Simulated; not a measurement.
Entries from a set of simulations; values are calculated unless marked as measured.

### Sb monolayer: phonons and vibrational spectra

The cell holds 2 atoms: 2 Sb. Its edges and angles: a = 4.043 Å, b = 4.043 Å, c = 27.080 Å, α = 90.0°, β = 90.0°, γ = 120.0°. Vacuum lies along c.

```
Sb
1.0
     4.04302    0.00000    0.00000
    -2.02151    3.50135    0.00000
     0.00000    0.00000   27.08000
Sb
2
Direct
  0.33333 0.66667 0.39945
  0.66667 0.33333 0.33911
```

```
method                                                  : DFT PBEsol, scalar-relativistic, plane waves, PAW
program                                                 : unnamed code
settings of one run                                     : cutoff 420 eV, 9×9×1 k-mesh, 3×3×1 q-mesh, fixed occupations
cost                                                    : 4 runs, 6.8 min in all on 8 threads of Intel Xeon Platinum 8488C (Sapphire Rapids), shared host (the runs of this entry)
notes                                                   : Values taken over the cell’s volume include its vacuum. The program’s warnings: symmetry narrowed by fft grid. In a sheet or slab the interpolated bending branch near Γ is rough, since the rotational sum rule isn’t imposed. Spin-orbit coupling is left out, which can matter for the heavy elements here. The starting cell was built on a prototype and not taken from a measurement. These are harmonic frequencies at zero temperature: anharmonic shifts, linewidths and thermal expansion are left out.
space group after relaxation (within 0.01 Å)            : P-3m1
area per atom                                           : 7.08 Å²
gap on the k-mesh                                       : 1.15 eV
highest optical mode at the zone centre (no LO-TO term) : 205 cm⁻¹
lowest optical zone-centre mode                         : 164 cm⁻¹
largest Born charge (third of the trace)                : 0 e
lowest mode on the q mesh (acoustic modes at Γ apart)   : 23.2 cm⁻¹
highest frequency on the path or at a solved wavevector : 205 cm⁻¹
zero-point energy per atom                              : 19.2 meV
heat capacity at 300 K                                  : 24.2 J/(mol atoms K)
vibrational entropy at 300 K                            : 50.1 J/(mol atoms K)
imaginary modes on the 3×3×1 q mesh                     : none
```

The structure is a minimum as far as tested: no mode is imaginary at the 3 irreducible wavevectors of the 3×3×1 mesh, and the softest away from the acoustic zeros lies at 23 cm⁻¹. The optical modes at Γ span 164 to 205 cm⁻¹.

[Logs are printed without paths, hosts, clocks, repeated set-up lines and the standing remarks that a program may print on its own settings, such as how far it seeks lower states.]

[Hosts, paths, dates, database ids (printed as entryN), source tags and the programs' standing remarks are cut or masked in the printed files.]
